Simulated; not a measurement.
# From PBEsol to G0W0: ZrSeS (1T monolayer), part 2 of 2

Wanted: the fundamental gap of ZrSeS (1T monolayer) with a many-body correction, and what it costs.

PBEsol, then G0W0 on it, plane waves, PAW. Known limits of the many-body steps: not at the basis limit; coarse mesh for a sheet; no spin-orbit coupling.

So far. Step 2 (Bands along the symmetry lines): The gap is indirect, with the least direct gap 0.68 eV higher.

## (3) G0W0 on the 6×6×1 mesh

G0W0 replaces the xc potential by the self-energy, built once from these orbitals. Only a window of levels is corrected, while the sums run over the empty bands that the input names. This step takes PAW set soft_1 files.

This step: G0W0 on PBEsol, plane waves, PAW; PAW set soft_1.

The input, input.yaml:

```yaml
crystal:
  lattice:
    - [3.6593573383, 0.0, 0.0]
    - [-1.8296786691, 3.1690964165, 0.0]
    - [0.0, 0.0, 29.3]
  atoms:
    - { symbol: Zr, position: [0.0, 0.0, 0.5040605163] }
    - { symbol: S, position: [0.3333333333, 0.6666666667, 0.5518313678] }
    - { symbol: Se, position: [0.6666666667, 0.3333333333, 0.4481686322] }
  periodic: [true, true, false]
kpoints:
  mp_grid: { grid: [6, 6, 1] }
hamiltonian:
  xc: pbesol
  pseudopotentials: { kind: paw, paw: { folder: soft_1 }, xc_functional: pbe }
scf:
  occupations: { method: fixed }
  convergence: { dr2_threshold: 1.0e-10 }
gw:
  n_empty_bands: 501
  ecut_chi: 75.0
  qp_bands: [v2, c2]
  qp_kpoints: band_edges
  screening: { model: contour_deformation }
```

The run is started by

```console
> dft run input.yaml --threads 4 --pin off --max-ram 17510MiB --backend cpu --events-out ev --progress --plain --runs-dir out
```

Numbers of over 12 decimals in the logs are rounded to 6 here.

What it wrote:

```text
[...]
Crystal: 3 atoms, lattice volume = 339.788 Å³
Basis set: ecut = 420 eV, 6577 PW (Γ)
Bands: 21, of which v1, the nominal top of the filled ones, is band 17 counted from 1 (16 counted from 0)
Symmetry: 6 space group operations
[...]
k-points: 7 of 36 (time reversal used)
[...]
SCF iter   1: F=—  HF=-10442.730842 eV  |F-HF|=—  |Δ(HF+E_count)|=         —  Δρ=1.95e-2  dr2=2.02e0  ethr=3.10e-3  ⟨swp⟩=7.7  Hψ=875  notcnv=0  defer=14
[...]
SCF iter  16: F=-10442.078218 eV  HF=-10442.078218 eV  |F-HF|=2.55e-11  |Δ(HF+E_count)|=  1.64e-11  Δρ=1.73e-8  dr2=1.25e-11  ethr=1.00e-12  ⟨swp⟩=3.3  Hψ=325  notcnv=0
SCF 1 converged in 16 iterations: F = -10442.078218 eV  dr2 = 1.25e-11
[...]
NSCF: frozen V_eff on 7 k-points
G₀W₀ screening: q 1/7
[... further progress lines ...]
SCF converged after 16 iterations
Free energy (F): -10442.078218 eV
[...]
Internal energy: -10442.078218 eV  (E = F + TS)
E sigma→0 (E₀):  -10442.078218 eV
Fermi energy:    -5.719306 eV
[...]
--- Band table (eV; the first three rows and the last of 7) ---
  k-point 0: bands = [... 13 lower, -8.6721, -7.0630, -5.7193, -5.7193, -4.5541, -4.5541, -3.8142, -0.9293]
  k-point 1: bands = [... 13 lower, -8.5471, -7.4106, -6.5762, -6.3989, -4.5909, -3.7392, -3.3583, -1.7927]
  k-point 2: bands = [... 13 lower, -8.6226, -8.4787, -6.9867, -6.7913, -5.0547, -3.0427, -2.8175, -1.0184]
  k-point 6: bands = [... 13 lower, -9.2989, -8.1090, -7.8805, -7.8142, -3.7328, -3.2432, -3.0110, -1.0001]
--- G₀W₀: contour deformation, 8 samples at zero and on the imaginary axis and 2 off it, 36 q-points, 501 empty bands' worth ---
  eigenvalues of the whole cell's RPA ε∞ on this k-mesh (on a slab, of 1 + 4πα/V) = 1.1634, 5.3492, 5.3492; static W/v taken at q = 0 is 0.407945
  bands read: the sum over 518 bands ends inside a degenerate multiplet in 1 slot, whose members it reads at an even weight; the widest, k=0: bands 518 to 519 (counted from 1) at 1/2 each
  gw.qp_kpoints: band_edges: 6 of 7 stored k-points solved, in 1 pass; an edge of the gap read off the rows below is read off those points alone
    valence top: of the k-points left out ik 5 came nearest to being solved in a further pass, in band 17 (counted from 1, as in the quasiparticle table): it holds the edge there only if its correction is more favourable than any solved in that band by at least 1.521 eV; those differ by 0.167 eV
    conduction bottom: of the k-points left out ik 5 came nearest to being solved in a further pass, in band 18 (counted from 1, as in the quasiparticle table): it holds the edge there only if its correction is more favourable than any solved in that band by at least 0.848 eV; those differ by 0.124 eV
    ik  band        ε_KS         Σx   Σc(E_QP)       V_xc       Z   E_QP_lin       E_QP  E_QP is
     0    16     -5.7193   -17.6358     1.4367   -15.9036  0.6918    -6.0198    -6.0146  root
     0    17     -5.7193   -17.6358     1.4367   -15.9036  0.6918    -6.0198    -6.0146  root
     0    18     -4.5541   -10.5724    -4.8054   -16.0813  0.6830    -3.8089    -3.8506  root
     0    19     -4.5541   -10.5724    -4.8054   -16.0813  0.6830    -3.8089    -3.8506  root
     1    16     -6.5762   -17.1048     1.9919   -14.7204  0.6774    -6.9795    -6.9687  root
     1    17     -6.3989   -17.0012     1.2571   -15.4894  0.6841    -6.6574    -6.6535  root
     1    18     -4.5909   -10.3651    -4.5248   -15.5313  0.6838    -3.9168    -3.9495  root
     1    19     -3.7392   -11.1203    -4.8460   -16.6129  0.6663    -3.0569    -3.0925  root
     2    16     -6.9867   -17.3779     2.1722   -14.8219  0.6676    -7.3828    -7.3706  root
     2    17     -6.7913   -17.3935     1.7527   -15.3124  0.6781    -7.1269    -7.1196  root
     2    18     -5.0547   -10.0225    -4.1897   -14.8049  0.6897    -4.4364    -4.4621  root
     2    19     -3.0427   -10.9325    -5.6588   -17.3088  0.6553    -2.2808    -2.3253  root
     3    16     -7.3310   -17.3307     2.3337   -14.5782  0.6604    -7.7642    -7.7499  root
     3    17     -6.7750   -17.6612     1.9754   -15.3149  0.6787    -7.1552    -7.1459  root
     3    18     -5.2388   -10.1996    -4.0096   -14.7889  0.6904    -4.6362    -4.6592  root
     3    19     -2.7853   -11.1480    -6.0967   -18.0183  0.6498    -1.9507    -2.0118  root
     4    16     -7.4095   -16.9771     1.7730   -14.9391  0.6588    -7.6789    -7.6745  root
     4    17     -6.6348   -17.5796     2.0810   -15.1143  0.6753    -7.0293    -7.0191  root
     4    18     -4.2607   -10.1672    -4.8098   -15.6146  0.6751    -3.5889    -3.6230  root
     4    19     -3.8128   -10.5246    -4.5241   -15.6398  0.6714    -3.1961    -3.2217  root
     6    16     -7.8805   -17.6052     2.3691   -14.9168  0.6382    -8.2070    -8.1997  root
     6    17     -7.8142   -17.5189     2.6790   -14.4179  0.6557    -8.2516    -8.2361  root
     6    18     -3.7328   -10.0263    -5.4153   -16.1336  0.6689    -2.9981    -3.0408  root
     6    19     -3.2432   -10.7293    -5.2285   -16.6177  0.6554    -2.5472    -2.5833  root
```

Wall time 7.5 min (4 threads of Arm Neoverse V1, shared host); peak memory 5.3 GiB; 28 min of CPU time.

Numbers from this step:

| Quantity | Value |
| --- | --- |
| bands summed | 518 |
| plane waves in the screening matrix | 539 |
| q-points in the mesh | 36 |
| G0W0 gap on the mesh | 1.355 eV |
| k of the valence top | 0, 0, 0 |
| k of the conduction bottom | 0, -0.5, 0 |
| starting gap on the mesh | 0.4805 eV |
| Z at the valence top | 0.6918 |
| Z at the conduction bottom | 0.6904 |
| least direct G0W0 gap on the computed points | 2.164 eV |

The gap on the mesh goes from 0.48 eV to 1.36 eV, a correction of +0.88 eV. Between the two edge states, bare exchange in place of the xc potential would open the gap by 6.32 eV, and correlation takes back 5.45 eV.

Limits: finite bands, cutoff and mesh; coarse mesh for a sheet; no spin-orbit coupling. v1 is the top filled band, c1 the lowest empty one. Levels before and after the correction, in eV, zero at the valence-band top of each column:

```csv
,conduction bottom,valence top
Kohn-Sham,0.48,0.00
G0W0,1.36,0.00
```

|  | level | occupation | energy (eV) |
| --- | --- | --- | --- |
| Kohn-Sham | Γ v2-v1 | 2 | 0.000 |
| Kohn-Sham | Γ c1-c2 | 0 | 1.165 |
| Kohn-Sham | (0 -0.5 0) v2 | 2 | -1.612 |
| Kohn-Sham | (0 -0.5 0) v1 | 2 | -1.056 |
| Kohn-Sham | (0 -0.5 0) c1 | 0 | 0.480 |
| Kohn-Sham | (0 -0.5 0) c2 | 0 | 2.934 |
| G0W0 | Γ v2-v1 | 2 | 0.000 |
| G0W0 | Γ c1-c2 | 0 | 2.164 |
| G0W0 | (0 -0.5 0) v2 | 2 | -1.735 |
| G0W0 | (0 -0.5 0) v1 | 2 | -1.131 |
| G0W0 | (0 -0.5 0) c1 | 0 | 1.355 |
| G0W0 | (0 -0.5 0) c2 | 0 | 4.003 |

The parts of the quasiparticle energy at the two band edges (eV; QP = start + Σx + Σc − Vxc):

| run | edge | start | Σx | Σc | Vxc | Z | QP |
| --- | --- | --- | --- | --- | --- | --- | --- |
| G0W0 | valence top | -5.72 | -17.64 | 1.44 | -15.90 | 0.69 | -6.01 |
| G0W0 | conduction bottom | -5.24 | -10.20 | -4.01 | -14.79 | 0.69 | -4.66 |

## (4) What spin-orbit coupling does to the gap

Spin-orbit coupling can split or shift the edges; a non-collinear run measures by how much.

This step: DFT, PBEsol with spin-orbit coupling, plane waves, PAW; PAW set soft_1.

The input, input.yaml:

```yaml
crystal:
  lattice:
    - [3.6593573383, 0.0, 0.0]
    - [-1.8296786691, 3.1690964165, 0.0]
    - [0.0, 0.0, 29.3]
  atoms:
    - { symbol: Zr, position: [0.0, 0.0, 0.5040605163] }
    - { symbol: S, position: [0.3333333333, 0.6666666667, 0.5518313678] }
    - { symbol: Se, position: [0.6666666667, 0.3333333333, 0.4481686322] }
  periodic: [true, true, false]
kpoints:
  mp_grid: { grid: [6, 6, 1] }
  band_path:
    path: [[0.0, 0.0, 0.0], [0.5, 0.0, 0.0], [0.3333333333, 0.3333333333, 0.0]]
    npoints: 1
hamiltonian:
  xc: pbesol
  pseudopotentials: { kind: paw_fr, paw: { folder: soft_1 }, xc_functional: pbe }
scf:
  occupations: { method: fermi_dirac, width: 0.02 }
  n_extra_bands: 10
magnetization:
  noncollinear: true
  spin_orbit: true
output:
  eigenvalues: true
```

What it wrote:

```text
[...]
non-collinear run that drives no moment, with spin-orbit: no starting moment large enough to seed its density (crystal.atoms[].spin), no starting occupations that ask for one, no magnetisation constraint and no magnetic field, so the semilocal B_xc is pinned to zero
Crystal: 3 atoms, lattice volume = 339.788 Å³
Basis set: ecut = 420 eV, 6577 PW (Γ)
Bands: 44, of which v1, the nominal top of the filled ones, is band 34 counted from 1 (33 counted from 0)
Symmetry: 6 space group operations + 6 with time reversal
[...]
k-points: 7 of 36 (time reversal used)
Projection manifold: j_resolved (fully-relativistic pseudo-atomic orbitals)
[...]
SCF iter   1: F=—  HF=-10443.732423 eV  |F-HF|=—  |Δ(HF+E_count)|=         —  Δρ=1.95e-2  dr2=2.02e0  dr2_m=0.00e0 (ungated)  ethr=3.10e-3  |M|=0.00e0 ∫|m|=0.00e0 μB  |m|>n=0.0e0 m-floor=0.0e0 τ_xc=0.0e0  β_m=0.30  ⟨swp⟩=16.6  Hψ=2369  notcnv=0
[...]
SCF iter  11: F=-10443.079608 eV  HF=-10443.079608 eV  |F-HF|=1.13e-8  |Δ(HF+E_count)|=   7.66e-8  Δρ=1.53e-6  dr2=1.46e-8  dr2_m=0.00e0 (ungated)  ethr=2.94e-10  |M|=0.00e0 ∫|m|=0.00e0 μB  |m|>n=0.0e0 m-floor=0.0e0 τ_xc=0.0e0  ⟨swp⟩=19.3  Hψ=1651  notcnv=0
SCF 1 converged in 11 iterations: F = -10443.079608 eV  dr2 = 1.46e-8
[...]
SCF converged after 11 iterations
Magnetization: |M| = 0.0000 μB,  M = (+0.0000, +0.0000, +0.0000) μB
Absolute magnetization: 0.0000 μB (∫|m|)
  site 0: m = (+0.0000, +0.0000, +0.0000) μB, |m| = 0.0000 μB  (R = 1.05 Å)
  site 1: m = (+0.0000, +0.0000, +0.0000) μB, |m| = 0.0000 μB  (R = 1.05 Å)
  site 2: m = (+0.0000, +0.0000, +0.0000) μB, |m| = 0.0000 μB  (R = 1.10 Å)
Free energy (F): -10443.079608 eV
[...]
Internal energy: -10443.079604 eV  (E = F + TS)
E sigma→0 (E₀):  -10443.079606 eV
Entropy (-TS):   -0.000004 eV (-0.001 meV/atom)
Fermi energy:    -5.429986 eV
[...]
--- Band table (eV; the first three rows and the last of 7) ---
  k-point 0: bands = [... 30 lower, -5.8251, -5.8251, -5.6022, -5.6022, -4.5550, -4.5550, -4.5489, -4.5489, ... 6 higher]
  k-point 1: bands = [... 30 lower, -6.6871, -6.5237, -6.3800, -6.3445, -4.5907, -4.5859, -3.7408, -3.7367, ... 6 higher]
  k-point 2: bands = [... 30 lower, -7.0807, -6.9682, -6.7677, -6.7392, -5.0568, -5.0467, -3.0474, -3.0418, ... 6 higher]
  k-point 6: bands = [... 30 lower, -7.9473, -7.8652, -7.8032, -7.7614, -3.7355, -3.7276, -3.2764, -3.2025, ... 6 higher]
```

Elapsed: 17 s, on 4 threads; peak memory 1.4 GiB.

This step gave:

| Item | Value |
| --- | --- |
| gap | 0.3663 eV |
| valence top at | Γ |
| conduction bottom at | M |
| least direct gap | 1.047 eV |
| cell height | 29.30 Å |
| thickness between outer atoms | 3.037 Å |
| ionisation potential (top face) | 5.582 eV |
| electron affinity (top face) | 5.216 eV |

The gap stands −0.11 eV against PBEsol.

With spin-orbit coupling the PBEsol gap goes from 0.481 eV to 0.366 eV, a change of −0.114 eV, read at the same corners and edge points and on the mesh. Added to the G0W0 gap, 1.355 eV, it gives 1.241 eV.

## (5) Outcome

```
PBEsol gap                 : 0.48 eV, indirect
G0W0 gap on the mesh       : 1.36 eV, from k = Γ to k = (0.000, -0.500, 0.000)
with the spin-orbit change : 1.24 eV
GW settings                : 6×6×1 mesh, 501 empty bands, screening to 75 eV, PAW set soft_1 files
known limits               : not at the basis limit; coarse mesh for a sheet
```

The correction moves the gap on the mesh from 0.48 eV to 1.36 eV (+0.88 eV): the valence edge shifts by −0.30 eV and the conduction edge by +0.58 eV on the run's own scale; in a sheet such absolute shifts are far from their band limit. Z is 0.69 and 0.69 at the edges. The GW step took 7.5 min, about 66 times the 6.8 s of the PBEsol step. The run is at finite bands, cutoff and mesh; with a second rung (219 bands and 41 eV gave 1.27 eV, 518 bands and 75 eV 1.36 eV), a line in one over the bands estimates the limit at 1.42 eV on this mesh. The mesh in the plane is coarse for a sheet; gap and any exciton binding can still move on denser ones.

[Paths, hosts, dates, memory and timing lines, banners, echoed tables and standing remarks are left out of the program output.]

[Logs are printed without paths, hosts, clocks, repeated set-up lines and the standing remarks that a program may print on its own settings, such as how far it seeks lower states.]

[Runs of the session that timed out or met a known fault of the program may be left out.]

[Cells called generated may have been cut or substituted from an entry of the Crystallography Open Database or the Materials Project.]

[Hosts, paths, dates, database ids (printed as entryN), source tags and the programs' standing remarks are cut or masked in the printed files.]
